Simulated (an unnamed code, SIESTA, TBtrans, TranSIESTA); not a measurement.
# Green-function transport: 2 layers of Ag in Ir(111), on the host's in-plane sites, part 2 of 4

Which level of theory is enough for the transmission of 2 layers of Ag in Ir(111), on the host's in-plane sites? The current runs along the third cell vector; the first and last atoms are layers of the leads.

SIESTA 5.4.2, TranSIESTA 5.4.2, TBtrans 5.4.2 and the unnamed code; PBE, numerical atomic orbitals (DZP), PseudoDojo norm-conserving files converted to PSML; other levels are named step by step (the session's first sound run).

So far. Step 2 (One principal layer of the lead): SIESTA lists orbital radii in bohr. The longest on the lead's atoms, 5.96 bohr, is 3.15 Å, so two such orbitals overlap up to 6.31 Å; the nearest atoms of layers two apart are 9.08 Å apart. The projectors of the pseudopotentials let the Hamiltonian reach a little farther than the overlap. Step 3 (The junction at zero bias, case PBE, DZP): The open region is not held to a fixed charge; it ends 0.0014 electron over neutrality, which is small.

### Step 4. Transmission at zero bias, case PBE, DZP

This step: PBE, numerical atomic orbitals (DZP), PseudoDojo norm-conserving files converted to PSML; open system by non-equilibrium Green functions (TBtrans 5.4.2).

T(E) comes from the Green function of the saved Hamiltonian with both leads attached, energy by energy.

TBT.fdf

```
TS.Voltage 0 eV
%block TBT.k
  18 0 0 0.0
  0 18 0 0.0
  0 0 1 0.0
%endblock TBT.k
%block TBT.Contour.line
  from -1.02 eV to 1.02 eV
  delta 0.04 eV
  method mid-rule
%endblock TBT.Contour.line
TBT.T.Bulk true
TBT.DOS.Gf true
TBT.T.Eig 0
TBT.Elecs.Eta 0.0001 eV
%include DEV.fdf
```

The run is started by

```
$ OMP_NUM_THREADS=1 mpirun -n 4 tbtrans TBT.fdf > dzp.tbt0.out
```

Numbers of over 12 decimals in the logs are rounded to 6 here.

Output:

```text
[set-up: chosen lines alone; mixer, timer, moment and ruler lines and repeats of a warning are left out throughout]
                           *  WELCOME TO TBtrans  *
reinit: Reading from file TBT.fdf
reinit: System Label: DEV
tbt: Number of transport k-points = 164
tbt: Electronic temperature (reference)             =  300.0000 K
tbt: No applied bias
tbt:           >> Electrodes <<
tbt: >> Left
tbt:   Chemical shift                               =    0.000000 eV
tbt:   Electronic temperature                       =  300.000000 K
tbt:   Electrode self-energy imaginary Eta          =  0.1000E-03 eV
tbt: >> Right
tbt:   Chemical shift                               =    0.000000 eV
tbt:   Electronic temperature                       =  300.000000 K
tbt:   Electrode self-energy imaginary Eta          =  0.1000E-03 eV
ts:              >> TBtrans contour <<
 Left principal cell is perfect!
 Right principal cell is perfect!
Region (9): [A]-device
  [ 4 -- 12 ]
  [ 1 -- 3 ]
  [ 4 -- 5 ]
  [ 13 -- 15 ]
  [ 11 -- 12 ]
Region (5): [TRI] device region
tbt: Estimated file size of DEV.TBT.nc: 9.199 MB
[...]
Currents (ensure entire Fermi function window):
Left -> Right, V [V] / I [A]:  0.00000     V /  0.00000     A
Left -> Right, V [V] / P [W]:  0.00000     V /  0.00000     W
```

Numbers from this step:

```
transmission at the Fermi level : 0.5024
open channels of the lead       : 1.690
conductance                     : 0.4845 G₀
conductance per area            : 5.79e14 S/m²
```

One spin. Table of transmission by energy, zero at the Fermi level:

```
energy (eV)  transmission
     -1.000         0.398
     -0.960         0.408
     -0.880         0.437
     -0.840         0.410
     -0.800         0.409
     -0.720         0.450
     -0.680         0.424
     -0.640         0.420
     -0.560         0.434
     -0.520         0.445
     -0.440         0.440
     -0.400         0.431
     -0.360         0.421
     -0.280         0.442
     -0.240         0.459
     -0.200         0.415
     -0.120         0.450
     -0.080         0.465
     -0.040         0.488
      0.000         0.502
      0.040         0.475
      0.080         0.456
      0.120         0.469
      0.200         0.469
      0.240         0.471
      0.280         0.487
      0.360         0.480
      0.400         0.502
      0.440         0.507
      0.520         0.537
      0.560         0.516
      0.640         0.519
      0.680         0.505
      0.720         0.504
      0.800         0.499
      0.840         0.497
      0.880         0.493
      0.960         0.507
      1.000         0.463
```

At the mean Fermi level; k in fractions of b1, b2. Transmission by k, the first 40 of 164 rows:

```
      k1         k2    weight         t
 -0.4444  -1.69e-17  0.006173    0.2124
 -0.3889  -3.51e-17  0.006173   7.43e-4
 -0.3333   6.09e-18  0.006173    0.9963
 -0.2778   7.66e-18  0.006173    0.9704
 -0.2222  -8.43e-18  0.006173    0.7791
 -0.1667   3.04e-18  0.006173    0.4752
 -0.1111  -4.21e-18  0.006173    0.2088
-0.05556  -2.11e-18  0.006173   0.03776
       0          0  0.003086   6.62e-5
     0.5   3.82e-17  0.003086   0.04744
 -0.4444    0.05556  0.006173   0.03646
 -0.3889    0.05556  0.006173    0.9086
 -0.3333    0.05556  0.006173     0.979
 -0.2778    0.05556  0.006173    0.8996
 -0.2222    0.05556  0.006173    0.9145
 -0.1667    0.05556  0.006173    0.6591
 -0.1111    0.05556  0.006173    0.3702
-0.05556    0.05556  0.006173    0.1544
       0    0.05556  0.006173   0.03775
 0.05556    0.05556  0.006173   0.03775
  0.1111    0.05556  0.006173    0.1544
  0.1667    0.05556  0.006173    0.3703
  0.2222    0.05556  0.006173    0.6592
  0.2778    0.05556  0.006173    0.9145
  0.3333    0.05556  0.006173    0.8994
  0.3889    0.05556  0.006173     0.979
  0.4444    0.05556  0.006173    0.9092
     0.5    0.05556  0.006173   0.03644
 -0.4444     0.1111  0.006173  0.005963
 -0.3889     0.1111  0.006173    0.4576
 -0.3333     0.1111  0.006173    0.7096
 -0.2778     0.1111  0.006173    0.9669
 -0.2222     0.1111  0.006173    0.5462
 -0.1667     0.1111  0.006173    0.8681
 -0.1111     0.1111  0.006173    0.6158
-0.05556     0.1111  0.006173    0.3703
       0     0.1111  0.006173    0.2088
 0.05556     0.1111  0.006173    0.1544
  0.1111     0.1111  0.006173    0.2088
  0.1667     0.1111  0.006173    0.3703
```

Mulliken DOS an atom, one spin over height of the atomic layer and energy from the Fermi level.

Values in states/eV, 22 rows by 9 columns, each cell a mean:
```
0.67 0.63 0.68 0.12 0.12 0.68 0.63 0.62 0.52
0.70 0.69 0.58 0.09 0.09 0.57 0.69 0.64 0.67
0.84 0.83 0.55 0.09 0.09 0.54 0.83 0.77 0.96
0.99 0.85 0.56 0.09 0.09 0.56 0.85 0.91 0.95
1.01 0.89 0.61 0.11 0.11 0.61 0.89 0.95 1.01
0.95 0.80 0.63 0.12 0.12 0.64 0.81 0.90 0.87
0.70 0.67 0.56 0.11 0.11 0.56 0.67 0.66 0.64
0.59 0.59 0.53 0.10 0.10 0.53 0.59 0.55 0.52
0.58 0.78 0.77 0.14 0.14 0.77 0.78 0.54 0.55
0.54 0.58 0.64 0.11 0.11 0.65 0.59 0.51 0.71
0.45 0.52 0.73 0.13 0.13 0.73 0.52 0.43 0.59
0.42 0.48 0.84 0.15 0.15 0.84 0.48 0.41 0.54
0.42 0.45 0.67 0.15 0.15 0.67 0.45 0.39 0.42
0.46 0.41 0.68 0.15 0.15 0.68 0.41 0.45 0.35
0.46 0.43 0.58 0.14 0.14 0.58 0.43 0.44 0.35
0.53 0.47 0.62 0.14 0.14 0.62 0.47 0.51 0.43
0.56 0.44 0.61 0.13 0.13 0.61 0.44 0.54 0.54
0.54 0.48 0.65 0.13 0.13 0.65 0.48 0.52 0.65
0.48 0.50 0.69 0.15 0.15 0.69 0.50 0.47 0.58
0.44 0.52 0.69 0.16 0.16 0.69 0.52 0.43 0.53
0.40 0.49 0.68 0.17 0.17 0.68 0.49 0.39 0.48
0.39 0.48 0.70 0.17 0.16 0.70 0.48 0.38 0.46
```
Columns: height of the atomic layer (Å) from 7.82 to 26.7 (not evenly spaced); rows upwards: energy from the Fermi level (eV) from -1 to 1.

One spin. Table of open channels of the lead by energy, zero at the Fermi level:

```csv
energy (eV),open channels of the lead
-1.000,1.54
-0.920,1.48
-0.800,1.50
-0.720,1.54
-0.600,1.63
-0.520,1.63
-0.440,1.52
-0.320,1.47
-0.240,1.45
-0.160,1.45
-0.040,1.58
0.000,1.69
0.040,1.69
0.160,1.87
0.240,1.78
0.320,1.71
0.440,1.99
0.520,2.04
0.600,1.97
0.720,1.91
0.800,1.75
0.920,1.36
1.000,1.16
```

One spin; device region. Density of states, device against energy, zero at the Fermi level; read off at these points:

| energy (eV) | density of states, device (states/eV) |
| --- | --- |
| -1.000 | 3.79 |
| -0.920 | 3.87 |
| -0.800 | 3.95 |
| -0.720 | 4.16 |
| -0.640 | 4.62 |
| -0.600 | 4.07 |
| -0.520 | 3.84 |
| -0.440 | 4.06 |
| -0.320 | 3.45 |
| -0.240 | 4.28 |
| -0.160 | 3.04 |
| -0.040 | 4.55 |
| 0.000 | 4.80 |
| 0.040 | 4.18 |
| 0.160 | 4.73 |
| 0.240 | 5.46 |
| 0.320 | 3.89 |
| 0.440 | 4.99 |
| 0.520 | 5.90 |
| 0.600 | 6.37 |
| 0.720 | 5.92 |
| 0.800 | 5.54 |
| 0.920 | 4.22 |
| 0.960 | 5.03 |
| 1.000 | 4.48 |

The conductance is 0.485 G0. By hand: With G0 = 2e²/h = 77.48 µS, G = 0.485 × 77.48 µS = 37.5 µS, a resistance of 26.6 kΩ a cell. Per area that is a resistance of 0.00173 Ω µm², or 1.22 fΩ m² once the contact resistance of the lead's 1.650 channels (thermal mean) is taken off.

### Step 5. The same cell by plane waves

This step: PBE, plane waves with PAW; transmission by layers (unnamed code).

Plane waves have no basis tied to the atoms, so this run checks the orbital bases from outside. It uses PAW potentials and a periodic cell whose end atoms stand for the leads. Level: PBE, plane waves with PAW; transmission by layers.

input.yaml

```yaml
crystal:
  lattice:
    - [2.7365032432, 0.0, 0.0]
    - [1.3682516216, 2.3698813261, 0.0]
    - [0.0, 0.0, 34.5570011999]
  atoms:
    - { symbol: Ir, position: [0.0, 0.0, 0.0323284062] }
    - { symbol: Ir, position: [0.333333333, 0.333333333, 0.0969852185] }
    - { symbol: Ir, position: [0.666666667, 0.666666667, 0.1616420309] }
    - { symbol: Ir, position: [0.0, 0.0, 0.2262988432] }
    - { symbol: Ir, position: [0.333333333, 0.333333333, 0.2909556555] }
    - { symbol: Ir, position: [0.666666667, 0.666666667, 0.3556124679] }
    - { symbol: Ag, position: [0.0, 0.0, 0.4278062339] }
    - { symbol: Ag, position: [0.333333333, 0.333333333, 0.5075369537] }
    - { symbol: Ir, position: [0.666666667, 0.666666667, 0.5797307198] }
    - { symbol: Ir, position: [0.0, 0.0, 0.6443875321] }
    - { symbol: Ir, position: [0.333333333, 0.333333333, 0.7090443445] }
    - { symbol: Ir, position: [0.666666667, 0.666666667, 0.7737011568] }
    - { symbol: Ir, position: [0.0, 0.0, 0.8383579691] }
    - { symbol: Ir, position: [0.333333333, 0.333333333, 0.9030147815] }
    - { symbol: Ir, position: [0.666666667, 0.666666667, 0.9676715938] }
kpoints:
  mp_grid: { grid: [10, 10, 1] }
hamiltonian:
  xc: pbe
scf:
  occupations: { method: fermi_dirac, width: 0.05 }
output:
  transmission: { leads: [[0, 3]], e_range: [-1.0, 1.0], de: 0.04, kmesh: [18, 18] }
  write_potential: true
  write_density: true
  volumetric_format: npy
```

The run is started by

```
$ dft run input.yaml --threads 4 --pin off --max-ram 7168MiB --backend cpu --events-out ev --progress --plain --runs-dir out
```

Output:

```text
Engine: dft, aarch64-unknown-linux-gnu
Pseudopotentials: kind: paw
Pseudopotential: Ir, paw, valence charge 17, recommended cutoff 420 eV (normal), Ir.paw
Pseudopotential: Ag, paw, valence charge 19, recommended cutoff 420 eV (normal), Ag.paw
Functional definition: PBE
  parameter kappa = 0.804
  parameter beta = 0.066725
  exchange = pbe_x(kappa = kappa, mu = beta*pi^2/3)
  correlation = pbe_c(beta = beta)
Crystal: 15 atoms, lattice volume = 224.109 Å³
Basis set: ecut = 420 eV, 4357 PW (Γ)
Bands: 156, of which v1, the nominal top of the filled ones, is band 130 counted from 1 (129 counted from 0)
Symmetry: 12 space group operations
Space group: P-3m1 (ITA 164), of the structure as read, at distance tolerance 6.1e-5 Å
k-points: 14 of 100
Non-local potential: Ir, projectors of the file, l = 0: 3, l = 1: 2, l = 2: 2, l = 3: 1
Non-local potential: Ag, projectors of the file, l = 0: 3, l = 1: 2, l = 2: 2, l = 3: 1
PAW form: soft (Blöchl's): semilocal exchange-correlation on the pseudo side does not see the compensation charge
PAW one-centre angular grid: Ir, 590 points (default); XC on 64 Gauss nodes
PAW one-centre angular grid: Ag, 590 points (default); XC on 64 Gauss nodes
Initial density: superposition of atomic densities (neutral atoms: chi_scale 0, normalization atom), corrected by the library's trained network
Initial wavefunctions: pseudopotential atomic-orbital guess
Functional: x = pbe(κ = 0.804, μ = 0.219515), c = pbe(β = 0.066725)
SCF iter   1: F=—  HF=-170339.718462 eV  |F-HF|=—  |Δ(HF+E_count)|=         —  Δρ=2.09e-2  dr2=7.22e1  ethr=1.77e-3  ⟨swp⟩=4.8  Hψ=6693  notcnv=0  defer=72
preconditioner: auto → Kerker (q_TF=auto, 2.795 Å⁻¹)  [metal: Δε(μ)=0.073 eV  Ē_g=7.459 eV  σ=0.050 eV  W_gap=0.34  n_scr=84 (ndim 8)  ℏωp=29.2 eV  f_vac=0.000  D(μ)=10.17/eV (n_scr^D=96)]
SCF iter   2: F=—  HF=-170339.525018 eV  |F-HF|=—  |Δ(HF+E_count)|=   1.93e-1  Δρ=1.13e-2  dr2=3.31e1  ethr=1.77e-3  ⟨swp⟩=1.2  Hψ=2530  notcnv=0  defer=69
SCF iter   3: F=—  HF=-170339.369323 eV  |F-HF|=—  |Δ(HF+E_count)|=   1.56e-1  Δρ=3.53e-3  dr2=7.93e-1  ethr=1.77e-3  ⟨swp⟩=1.2  Hψ=2255  notcnv=0  defer=69
SCF iter   4: F=—  HF=-170339.351132 eV  |F-HF|=—  |Δ(HF+E_count)|=   1.82e-2  Δρ=1.68e-3  dr2=4.98e-1  ethr=3.06e-4  ⟨swp⟩=1.4  Hψ=2420  notcnv=0  defer=98
SCF iter   5: F=—  HF=-170339.347669 eV  |F-HF|=—  |Δ(HF+E_count)|=   3.46e-3  Δρ=7.99e-4  dr2=2.29e-2  ethr=1.92e-4  ⟨swp⟩=1.0  Hψ=2149  notcnv=0  defer=101
SCF iter   6: F=—  HF=-170339.347134 eV  |F-HF|=—  |Δ(HF+E_count)|=   5.36e-4  Δρ=3.14e-4  dr2=5.83e-3  ethr=8.83e-6  ⟨swp⟩=1.0  Hψ=2077  notcnv=0  defer=101
SCF iter   7: F=—  HF=-170339.347009 eV  |F-HF|=—  |Δ(HF+E_count)|=   1.25e-4  Δρ=1.86e-4  dr2=2.21e-3  ethr=2.25e-6  ⟨swp⟩=1.1  Hψ=2080  notcnv=0  defer=101
SCF iter   8: F=—  HF=-170339.346997 eV  |F-HF|=—  |Δ(HF+E_count)|=   1.15e-5  Δρ=4.21e-5  dr2=6.88e-5  ethr=8.51e-7  ⟨swp⟩=1.0  Hψ=2077  notcnv=0  defer=101
SCF iter   9: F=—  HF=-170339.347304 eV  |F-HF|=—  |Δ(HF+E_count)|=   3.06e-4  Δρ=1.08e-5  dr2=3.27e-6  ethr=2.66e-8  ⟨swp⟩=1.9  Hψ=2257  notcnv=0  defer=102
SCF iter  10: F=—  HF=-170339.347303 eV  |F-HF|=—  |Δ(HF+E_count)|=   1.45e-7  Δρ=2.87e-6  dr2=3.92e-7  ethr=1.26e-9  ⟨swp⟩=2.0  Hψ=2439  notcnv=0  defer=102
SCF iter  11: F=-170339.347303 eV  HF=-170339.347303 eV  |F-HF|=3.70e-8  |Δ(HF+E_count)|=   1.20e-8  Δρ=9.11e-7  dr2=3.82e-8  ethr=3.86e-11  ⟨swp⟩=7.4  Hψ=5134  notcnv=0
SCF 1 converged in 11 iterations: F = -170339.347303 eV  dr2 = 3.82e-8
  greatest PAW one-centre occupation: 1.000 electrons in one spin orbital (limit 2), on the Ag atom at site 7 (counted from 0), in its partial waves of l = 0
transmission: 222 of 2220 steps passed
transmission: 444 of 2220 steps passed
[...]
transmission: 2220 of 2220 steps passed
SCF converged after 11 iterations
Free energy (F): -170339.347303 eV
Harris-Foulkes:  -170339.347303 eV  (|F-HF|=3.70e-8)
Internal energy: -170339.235476 eV  (E = F + TS)
E sigma→0 (E₀):  -170339.291390 eV
Entropy (-TS):   -0.111827 eV (-7.455 meV/atom)
Fermi energy:    23.619347 eV
--- Per-component energies (eV) ---
  E_band       = -1749.822489
  E_kinetic    = 9144.531006
  E_local      = -19543.310020  (includes V_loc(G=0)·N_el)
  E_nonlocal   = 1102.937288
  E_hartree    = 7874.364827
  E_xc         = -3850.827684
  E_vxc        = -4367.747876  (∫ρ·V_xc dr)
  E_paw        = -127706.717497  (= ΣΔE_a)
  E_vpaw       = -3834.962871  (= ΣTr[D̂ρ^β])
  E_aug_tail   = 0.001319  (compensation charges beyond the density's cutoff)
  E_ewald      = -37360.214716
  E_smearing   = -0.111827  (= −TS)
  E_closure    = 0.000000  (closes the sum)
  Σ components = -170339.347303   (vs F -170339.347303, Δ=0.00e0)
--- Band table (eV; the first three rows and the last of 14) ---
  k-point 0: bands = [... 126 lower, 22.3835, 22.3835, 22.4005, 22.4005, 22.4455, 22.4455, 22.5678, 22.5805, ... 22 higher]
  k-point 1: bands = [... 126 lower, 21.9875, 22.0499, 22.2062, 22.2183, 22.3679, 22.4322, 22.5523, 22.5910, ... 22 higher]
  k-point 2: bands = [... 126 lower, 21.7956, 22.0060, 22.1164, 22.2245, 22.4536, 22.6146, 22.6738, 22.7244, ... 22 higher]
  k-point 13: bands = [... 126 lower, 23.9195, 24.0442, 24.0678, 24.0990, 24.1975, 24.2092, 24.2255, 24.3985, ... 22 higher]
--- Transmission ---
  basis      : 55 plane waves across, 60 finite elements along
  points     : 37, standing for a mesh of 18 x 18
  energies   : 51 from -1.000000 to 1.000000 eV about the Fermi level, 0.040000 eV apart; the leads are filled to 0.000000 eV, and channels, transmission and decay are at 0.000000 eV
  crystal 0  : Ir3, at the sites [0, 3], period 6.7030 Å, over 29.05 Å; its Hamiltonian steps by up to 51.8 meV: too much for a lead, lay more layers or, if its atoms are ordered, name the step of that order
    offset         : up to 0.0000 Å between an atom of the period and one for which it stands
    channels       : 1.654321e0 a spin
    conductance    : none, the energies end too early or step too widely for 300 K: set another output.transmission.e_range or a lower de, or, where they end at an eighth of basis.ecutwfc, a higher one
  junction   : crystal 0 to crystal 0, -0.70 to 27.16 Å
    transmission   : 5.016032e-1 a spin
    conductance    : none, the energies end too early or step too widely for 300 K: set another output.transmission.e_range or a lower de, or, where they end at an eighth of basis.ecutwfc, a higher one
```

Elapsed: 83 s, on 4 threads; peak memory 1.1 GiB; 3.3 min of CPU time.

Numbers from this step:

* free energy: -170339.3473 eV
* transmission at the Fermi level: 0.5016

One spin. Transmission against energy, zero at the Fermi level:

```
energy (eV)  transmission
     -1.000         0.394
     -0.920         0.382
     -0.880         0.418
     -0.800         0.413
     -0.720         0.424
     -0.640         0.410
     -0.600         0.414
     -0.520         0.443
     -0.440         0.426
     -0.360         0.417
     -0.320         0.437
     -0.240         0.477
     -0.160         0.414
     -0.120         0.443
     -0.040         0.472
      0.000         0.502
      0.040         0.462
      0.120         0.463
      0.160         0.475
      0.240         0.487
      0.320         0.484
      0.360         0.476
      0.440         0.500
      0.520         0.543
      0.600         0.504
      0.640         0.522
      0.720         0.514
      0.800         0.519
      0.880         0.508
      0.920         0.500
      0.960         0.529
      1.000         0.461
```

One spin. Table of open channels of the lead by energy, zero at the Fermi level:

```
energy (eV)  open channels of the lead
     -1.000                        1.5
     -0.920                       1.43
     -0.880                       1.46
     -0.800                       1.46
     -0.720                       1.49
     -0.640                       1.64
     -0.600                       1.58
     -0.520                       1.60
     -0.440                       1.47
     -0.360                       1.47
     -0.320                       1.45
     -0.240                       1.45
     -0.160                       1.38
     -0.120                       1.41
     -0.040                       1.56
      0.000                       1.65
      0.040                       1.69
      0.120                       1.75
      0.160                       1.88
      0.240                       1.71
      0.320                       1.73
      0.360                       1.82
      0.440                       1.91
      0.520                       1.95
      0.600                       1.91
      0.640                       2.02
      0.720                       2.01
      0.800                       1.78
      0.880                       1.66
      0.920                       1.51
      1.000                       1.14
```

The transmission at the Fermi level is 0.502.

At the Fermi level the transmission is 0.502.

(Continued in part 3 of 4.)

[Logs are printed without paths, hosts, clocks, repeated set-up lines and the standing remarks that a program may print on its own settings, such as how far it seeks lower states.]

[Hosts, paths, dates, database ids (printed as entryN), source tags and the programs' standing remarks are cut or masked in the printed files.]

[The hand estimate by Mott's formula is printed only where it lies within 25 % of the full integral.]
